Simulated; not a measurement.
## From PBE to G0W0: HfSSe/HfSSe (1T bilayer)

Aim: the quasiparticle gap of HfSSe/HfSSe (1T bilayer), starting from PBE.

Method: PBE, then G0W0 on it, plane waves, PAW.

### 1. Set-up

The cell holds 6 atoms: 2 Hf, 2 S and 2 Se. Its edges and angles: a = 3.675 Å, b = 3.675 Å, c = 41.100 Å, α = 90.0°, β = 90.0°, γ = 120.0°. Regions: layer 1 (HfSSe), 3 atoms (1 Hf, 1 S and 1 Se); layer 2 (HfSSe), 3 atoms (1 Hf, 1 S and 1 Se). Vacuum lies along c.

The structure was relaxed with PBE-D3(BJ). The runs that relaxed it are not among those shown. Spin-orbit coupling is left out unless a step names it. The Coulomb interaction is cut off across the vacuum.

### 2. Bands along the symmetry lines

The cheap functional maps the bands first; the places of the edges decide which points the dearer methods must see.

This step: DFT, PBE, plane waves, PAW; PAW set soft_1.

File input.yaml:

```yaml
crystal:
  lattice:
    - [3.6753559901, 0.0, 0.0]
    - [-1.837677995, 3.1829516553, 0.0]
    - [0.0, 0.0, 41.1]
  atoms:
    - { symbol: Hf, position: [0.0, 0.0, 0.4308815374] }
    - { symbol: S, position: [0.3333333333, 0.6666666667, 0.4648873815] }
    - { symbol: Se, position: [0.6666666667, 0.3333333333, 0.3911806764] }
    - { symbol: Hf, position: [0.0, 0.0, 0.5691184626] }
    - { symbol: S, position: [0.6666666667, 0.3333333333, 0.5351126185] }
    - { symbol: Se, position: [0.3333333333, 0.6666666667, 0.6088193236] }
  periodic: [true, true, false]
kpoints:
  mp_grid: { grid: [6, 6, 1] }
  band_path:
    path:
      - [0, 0, 0]
      - [0.5, 0, 0]
      - [0.3333333333333, 0.3333333333333, 0]
      - [0, 0, 0]
    npoints: 10
hamiltonian:
  xc: pbe
  pseudopotentials: { kind: paw, paw: { folder: soft_1 } }
scf:
  occupations: { method: fermi_dirac, width: 0.02 }
  n_extra_bands: 6
output:
  eigenvalues: true
  write_density: true
  write_potential: true
  elf: true
  volumetric_format: npy
```

Run with:

```sh
$ dft run input.yaml --threads 4 --pin off --max-ram 17510MiB --backend cpu --events-out ev --progress --plain --runs-dir out
```

Numbers of over 12 decimals in the logs are rounded to 6 here.

What it wrote:

```text
scf.n_extra_bands = 6 over 48 filled bands (N_el = 96.0): the run solves 54 bands
Engine: dft, aarch64-unknown-linux-gnu
Pseudopotentials: kind: paw
Pseudopotential: Hf, paw, valence charge 26, recommended cutoff 420 eV (normal), soft_1/Hf.paw
Pseudopotential: S, paw, valence charge 6, recommended cutoff 420 eV (normal), soft_1/S.paw
Pseudopotential: Se, paw, valence charge 16, recommended cutoff 420 eV (normal), soft_1/Se.paw
Functional definition: PBE
  parameter kappa = 0.804
  parameter beta = 0.066725
  exchange = pbe_x(kappa = kappa, mu = beta*pi^2/3)
  correlation = pbe_c(beta = beta)
Crystal: 6 atoms, lattice volume = 480.808 Å³
Basis set: ecut = 420 eV, 9365 PW (Γ)
Bands: 54, of which v1, the nominal top of the filled ones, is band 48 counted from 1 (47 counted from 0)
Symmetry: 12 space group operations
Space group: P-3m1 (ITA 164), of the structure as read, at distance tolerance 7.8e-5 Å
k-points: 7 of 36
Non-local potential: Hf, projectors of the file, l = 0: 3, l = 1: 2, l = 2: 2, l = 3: 3
Non-local potential: S, projectors of the file, l = 0: 2, l = 1: 2, l = 2: 1
Non-local potential: Se, projectors of the file, l = 0: 2, l = 1: 2, l = 2: 3, l = 3: 1
PAW form: soft (Blöchl's): semilocal exchange-correlation on the pseudo side does not see the compensation charge
PAW one-centre angular grid: Hf, 590 points (default); XC on 64 Gauss nodes
PAW one-centre angular grid: S, 110 points (default); XC on 64 Gauss nodes
PAW one-centre angular grid: Se, 590 points (default); XC on 64 Gauss nodes
Initial density: superposition of atomic densities (neutral atoms: chi_scale 0, normalization atom)
Initial wavefunctions: pseudopotential atomic-orbital guess
Functional: x = pbe(κ = 0.804, μ = 0.219515), c = pbe(β = 0.066725)
SCF iter   1: F=—  HF=-44196.760944 eV  |F-HF|=—  |Δ(HF+E_count)|=         —  Δρ=2.56e-2  dr2=5.04e0  ethr=3.10e-3  ⟨swp⟩=13.1  Hψ=2076  notcnv=0
preconditioner: auto → Resta (q_TF=auto, 2.086 Å⁻¹)  ε∞=2.5  [insulator: Δε(μ)=1.447 eV  Ē_g=10.847 eV  σ=0.020 eV  W_gap=1.00  n_scr=80 (ndim 8)  ℏωp=13.1 eV  f_vac=0.696  D(μ)=0.00/eV (n_scr^D=0)  ε∞_Penn≈2.5  vacuum switching on, ρ_ref=8.5e-3 e/Å³]
SCF iter   2: F=—  HF=-44195.461812 eV  |F-HF|=—  |Δ(HF+E_count)|=    1.30e0  Δρ=1.04e-2  dr2=6.46e-1  ethr=3.10e-3  ⟨swp⟩=4.6  Hψ=818  notcnv=0  defer=14
SCF iter   3: F=—  HF=-44195.353915 eV  |F-HF|=—  |Δ(HF+E_count)|=   1.08e-1  Δρ=5.48e-3  dr2=1.53e-1  ethr=6.72e-4  ⟨swp⟩=3.0  Hψ=752  notcnv=0  defer=14
SCF iter   4: F=—  HF=-44195.348932 eV  |F-HF|=—  |Δ(HF+E_count)|=   4.98e-3  Δρ=2.25e-3  dr2=4.63e-2  ethr=1.59e-4  ⟨swp⟩=3.9  Hψ=825  notcnv=0  defer=14
SCF iter   5: F=—  HF=-44195.350222 eV  |F-HF|=—  |Δ(HF+E_count)|=   1.29e-3  Δρ=1.15e-3  dr2=3.08e-2  ethr=4.83e-5  ⟨swp⟩=4.3  Hψ=724  notcnv=0  defer=12
SCF iter   6: F=—  HF=-44195.348213 eV  |F-HF|=—  |Δ(HF+E_count)|=   2.01e-3  Δρ=3.99e-4  dr2=1.86e-3  ethr=3.21e-5  ⟨swp⟩=3.9  Hψ=587  notcnv=0  defer=10
SCF iter   7: F=—  HF=-44195.348058 eV  |F-HF|=—  |Δ(HF+E_count)|=   1.55e-4  Δρ=1.39e-4  dr2=2.09e-4  ethr=1.93e-6  ⟨swp⟩=3.3  Hψ=759  notcnv=0  defer=10
SCF iter   8: F=—  HF=-44195.348075 eV  |F-HF|=—  |Δ(HF+E_count)|=   1.74e-5  Δρ=5.42e-5  dr2=1.20e-5  ethr=2.18e-7  ⟨swp⟩=2.9  Hψ=761  notcnv=0  defer=10
SCF iter   9: F=—  HF=-44195.348278 eV  |F-HF|=—  |Δ(HF+E_count)|=   2.03e-4  Δρ=1.49e-5  dr2=1.24e-6  ethr=1.25e-8  ⟨swp⟩=3.1  Hψ=868  notcnv=0  defer=10
SCF iter  10: F=-44195.348280 eV  HF=-44195.348280 eV  |F-HF|=3.84e-8  |Δ(HF+E_count)|=   1.10e-6  Δρ=4.15e-6  dr2=7.74e-8  ethr=1.04e-10  ⟨swp⟩=13.0  Hψ=2054  notcnv=0
SCF 1 converged in 10 iterations: F = -44195.348280 eV  dr2 = 7.74e-8
  greatest PAW one-centre occupation: 1.000 electrons in one spin orbital (limit 2), on the Se atom at site 5 (counted from 0), in its partial waves of l = 2
NSCF: frozen V_eff on 31 k-points
WARN: The output density's exchange-correlation potential varies sharply where the density is thin. Do not read a vacuum level from v_tot or v_xc, or from such a field of the output density. On a cell that repeats whose density bears no net charge and no dipole along the vacuum's axis use v_es (v_loc + v_h of the components); under efield.dipole_correction with no amplitude use v_es + v_field, which holds any externa [...]
SCF converged after 10 iterations
Free energy (F): -44195.348280 eV
Harris-Foulkes:  -44195.348280 eV  (|F-HF|=3.84e-8)
Internal energy: -44195.348280 eV  (E = F + TS)
E sigma→0 (E₀):  -44195.348280 eV
Fermi energy:    -5.382518 eV
--- Per-component energies (eV) ---
  E_band       = -2613.196057
  E_kinetic    = 1243.686559
  E_local      = -478096.065066  (includes V_loc(G=0)·N_el)
  E_nonlocal   = -518.886272
  E_hartree    = 238063.117478
  E_xc         = -880.762717
  E_vxc        = -855.251280  (∫ρ·V_xc dr)
  E_paw        = -20871.746593  (= ΣΔE_a)
  E_vpaw       = -512.896682  (= ΣTr[D̂ρ^β])
  E_aug_tail   = -0.000585  (compensation charges beyond the density's cutoff)
  E_ewald      = 216865.308917
  E_smearing   = -0.000000  (= −TS)
  E_closure    = -0.000000  (closes the sum)
  Σ components = -44195.348280   (vs F -44195.348280, Δ=0.00e0)
--- Band table (eV; the first three rows and the last of 7) ---
  k-point 0: bands = [... 44 lower, -5.7754, -5.7754, -5.7067, -5.7067, -4.1629, -4.1629, -4.1275, -4.1275, ... 2 higher]
  k-point 1: bands = [... 44 lower, -6.7648, -6.4101, -6.3360, -6.3317, -4.3183, -4.2908, -3.3686, -3.3479, ... 2 higher]
  k-point 2: bands = [... 44 lower, -7.2051, -6.8650, -6.8199, -6.7971, -4.8550, -4.8025, -2.5680, -2.5137, ... 2 higher]
  k-point 6: bands = [... 44 lower, -8.0673, -7.8267, -7.8267, -7.8166, -3.4953, -3.3074, -2.8435, -2.8435, ... 2 higher]
```

Wall time 9.1 s (4 threads of Arm Neoverse V1, shared host); peak memory 1 GiB.

In the SCF lines HF is the Harris–Foulkes energy and dr2 the Hartree energy of the density residual, in eV; the loop may stop once dr2 is under the threshold and the program's other checks hold. Hψ counts applications of the Hamiltonian.

This step gave:

| Item | Value |
| --- | --- |
| filled bands | 48 |
| gap | 0.6563 eV |
| valence top at | Γ |
| conduction bottom at | M |
| least direct gap | 1.544 eV |
| cell height | 41.10 Å |
| thickness between outer atoms | 8.945 Å |
| ionisation potential (top face) | 5.707 eV |
| electron affinity (top face) | 5.050 eV |

The gap is indirect, with the least direct gap 0.89 eV higher.

Electronic bands along the path, in eV, zero at the top of the highest nominally filled band:

```csv
point,band 45,band 46,band 47,band 48,band 49,band 50,band 51,band 52
Γ,-0.07,-0.07,0.00,0.00,1.54,1.54,1.58,1.58
halfway,-1.09,-1.01,-0.94,-0.80,1.11,1.12,2.79,2.84
M,-1.85,-1.47,-1.20,-1.12,0.66,0.73,3.52,3.53
halfway,-2.21,-2.14,-1.77,-1.66,1.52,1.62,3.22,3.24
K,-2.36,-2.12,-2.12,-2.11,2.21,2.40,2.86,2.86
halfway,-1.66,-1.64,-1.02,-0.94,1.73,1.81,2.13,2.32
Γ,-0.07,-0.07,0.00,0.00,1.54,1.54,1.58,1.58
```

ELF in the ca plane at fractional y = 0.333, with atoms of Se and S within 0.2 Å of it. It is the smooth field of the valence electrons, not physical close to the nuclei.

Ten even steps from '0' (0.00) to '9' (0.89), each cell a mean:
```
00000000000000136888887411245530038999741124
00000000000001358998678741111100179978974112
00000000000001469985247752100000399612885200
00000000000001479984147752100000399612785200
00000000000001368997678741111100179867874111
00000000000000136888887521244420048999842124
00000000000000012466764111267762014676311136
00000000000000000012321011368985100122111247
00000000000000000011221012379985100111011247
00000000000000002356663111368863003565311136
```
Columns run along c (16.0 Å, from fractional 0.22 to 0.61 of the cell), rows up along a (3.7 Å). Atoms in or near the plane, at fractional coordinates: Se at (0.39, 0.67), S at (0.54, 0.67).

Valence density in the ca plane at fractional y = 0.333, with atoms of Se and S within 0.2 Å of it. It is the smooth field of the valence electrons, not physical close to the nuclei.

Ten steps, logarithmic in the rise over the least value, from '0' (0 e/Å³) to '9' (35 e/Å³), each cell a mean:
```
00000000000000000011221100000000001122110000
00000000000000000124532100000000001233210000
00000000000000000137972100000000012222211000
00000000000000000138972100000000012212211000
00000000000000000124642100000000002223210000
00000000000000000012221100000000001122110000
00000000000000000001111111111100000011111111
00000000000000000000000111111110000000011111
00000000000000000000000111111110000000011111
00000000000000000000111111111100000011111111
```
Columns run along c (16.0 Å, from fractional 0.22 to 0.61 of the cell), rows up along a (3.7 Å). Atoms in or near the plane, at fractional coordinates: Se at (0.39, 0.67), S at (0.54, 0.67).

### 3. The quasiparticle correction

G0W0 replaces the xc potential by the self-energy, built once from these orbitals. Only a window of levels is corrected, while the sums run over the empty bands that the input names. This step takes PAW set soft_1 files.

This step: G0W0 on PBE, plane waves, PAW; PAW set soft_1.

input.yaml, the sections that differ from step 2:

```yaml
kpoints:
  mp_grid: { grid: [6, 6, 1] }
scf:
  occupations: { method: fixed }
  convergence: { dr2_threshold: 1.0e-10 }
gw:
  n_empty_bands: 709
  ecut_chi: 75.0
  qp_bands: [v2, c2]
  qp_kpoints: band_edges
  screening: { model: contour_deformation }
# crystal, hamiltonian: as in step 2
# output: removed
```

What it wrote:

```text
[...]
Crystal: 6 atoms, lattice volume = 480.808 Å³
Basis set: ecut = 420 eV, 9365 PW (Γ)
Bands: 58, of which v1, the nominal top of the filled ones, is band 48 counted from 1 (47 counted from 0)
Symmetry: 12 space group operations
[...]
k-points: 7 of 36
[...]
SCF iter   1: F=—  HF=-44196.760011 eV  |F-HF|=—  |Δ(HF+E_count)|=         —  Δρ=2.56e-2  dr2=5.01e0  ethr=3.10e-3  ⟨swp⟩=6.7  Hψ=1675  notcnv=0  defer=52
[...]
SCF iter  15: F=-44195.348280 eV  HF=-44195.348280 eV  |F-HF|=2.91e-10  |Δ(HF+E_count)|=  2.04e-10  Δρ=6.90e-8  dr2=4.37e-11  ethr=1.00e-12  ⟨swp⟩=21.1  Hψ=2336  notcnv=0
SCF 1 converged in 15 iterations: F = -44195.348280 eV  dr2 = 4.37e-11
[...]
NSCF: frozen V_eff on 7 k-points
G₀W₀ screening: q 1/7
[... further progress lines ...]
SCF converged after 15 iterations
Free energy (F): -44195.348280 eV
[...]
Internal energy: -44195.348280 eV  (E = F + TS)
E sigma→0 (E₀):  -44195.348280 eV
Fermi energy:    -5.706571 eV
[...]
--- Band table (eV; the first three rows and the last of 7) ---
  k-point 0: bands = [... 44 lower, -5.7752, -5.7752, -5.7066, -5.7066, -4.1627, -4.1627, -4.1273, -4.1273, ... 6 higher]
  k-point 1: bands = [... 44 lower, -6.7647, -6.4099, -6.3359, -6.3315, -4.3181, -4.2906, -3.3684, -3.3477, ... 6 higher]
  k-point 2: bands = [... 44 lower, -7.2049, -6.8648, -6.8197, -6.7969, -4.8548, -4.8023, -2.5678, -2.5135, ... 6 higher]
  k-point 6: bands = [... 44 lower, -8.0671, -7.8265, -7.8265, -7.8164, -3.4951, -3.3072, -2.8433, -2.8433, ... 6 higher]
  ° read free of the cell's end (the report's vacuum.weakly_bound_levels)
--- G₀W₀: contour deformation, 7 samples at zero and on the imaginary axis and 2 off it, 36 q-points, 709 empty bands' worth ---
  eigenvalues of the whole cell's RPA ε∞ on this k-mesh (on a slab, of 1 + 4πα/V) = 1.2353, 5.4649, 5.4649; static W/v taken at q = 0 is 0.352590
  bands read: the sum over 757 bands ends inside a degenerate multiplet in 1 slot, whose members it reads at an even weight; the widest, k=6: bands 757 to 758 (counted from 1) at 1/2 each
  gw.qp_kpoints: band_edges: 4 of 7 stored k-points solved, in 1 pass; an edge of the gap read off the rows below is read off those points alone
    valence top: of the k-points left out ik 4 came nearest to being solved in a further pass, in band 48 (counted from 1, as in the quasiparticle table): it holds the edge there only if its correction is more favourable than any solved in that band by at least 0.942 eV; those differ by 0.103 eV
    conduction bottom: of the k-points left out ik 5 came nearest to being solved in a further pass, in band 49 (counted from 1, as in the quasiparticle table): it holds the edge there only if its correction is more favourable than any solved in that band by at least 0.916 eV; those differ by 0.117 eV
    ik  band        ε_KS         Σx   Σc(E_QP)       V_xc       Z   E_QP_lin       E_QP  E_QP is
     0    47     -5.7066   -18.1110     1.5448   -16.1812  0.7279    -6.0966    -6.0915  root
     0    48     -5.7066   -18.1110     1.5448   -16.1812  0.7279    -6.0966    -6.0915  root
     0    49     -4.1627   -10.8063    -4.5026   -15.8462  0.7218    -3.6133    -3.6255  root
     0    50     -4.1627   -10.8063    -4.5026   -15.8462  0.7218    -3.6133    -3.6255  root
     1    47     -6.3359   -17.5931     1.8886   -15.2702  0.7172    -6.7772    -6.7700  root
     1    48     -6.3315   -17.5419     1.4734   -15.6767  0.7212    -6.7290    -6.7233  root
     1    49     -4.3181   -10.4650    -4.2695   -15.2256  0.7248    -3.8173    -3.8270  root
     1    50     -4.2906   -10.5318    -4.3116   -15.3381  0.7237    -3.7859    -3.7960  root
     2    47     -6.8197   -17.7508     2.1027   -15.1913  0.7099    -7.2856    -7.2764  root
     2    48     -6.7969   -17.7795     1.8889   -15.4301  0.7147    -7.2667    -7.2573  root
     2    49     -4.8548   -10.0718    -4.0038   -14.5142  0.7307    -4.4094    -4.4163  root
     2    50     -4.8023   -10.2321    -3.9270   -14.6008  0.7297    -4.3535    -4.3607  root
     3    47     -6.9111   -17.9286     2.0856   -15.3521  0.7118    -7.4128    -7.4020  root
     3    48     -6.8283   -18.0227     2.0721   -15.4625  0.7147    -7.3267    -7.3163  root
     3    49     -5.0502   -10.2045    -3.8273   -14.4525  0.7313    -4.6234    -4.6296  root
     3    50     -4.9725   -10.3755    -3.7634   -14.5671  0.7299    -4.5378    -4.5443  root
```

The job ended after 12 min (4 threads; peak memory 6.2 GiB; 49 min of CPU time).

This step gave:

- bands summed: 757
- plane waves in the screening matrix: 749
- q-points in the mesh: 36
- G0W0 gap on the mesh: 1.462 eV
- k of the valence top: 0, 0, 0
- k of the conduction bottom: 0, -0.5, 0
- starting gap on the mesh: 0.6564 eV
- Z at the valence top: 0.7279
- Z at the conduction bottom: 0.7313
- least direct G0W0 gap on the computed points: 2.466 eV

The gap on the mesh goes from 0.66 eV to 1.46 eV, a correction of +0.81 eV. Between the two edge states, bare exchange in place of the xc potential would open the gap by 6.18 eV, and correlation takes back 5.37 eV.

(Part 1 of 2 ends here.)

[Paths, hosts, dates, memory and timing lines, banners, echoed tables and standing remarks are left out of the program output.]

[Logs are printed without paths, hosts, clocks, repeated set-up lines and the standing remarks that a program may print on its own settings, such as how far it seeks lower states.]

[Runs of the session that timed out or met a known fault of the program may be left out.]

[Cells called generated may have been cut or substituted from an entry of the Crystallography Open Database or the Materials Project.]

[Hosts, paths, dates, database ids (printed as entryN), source tags and the programs' standing remarks are cut or masked in the printed files.]
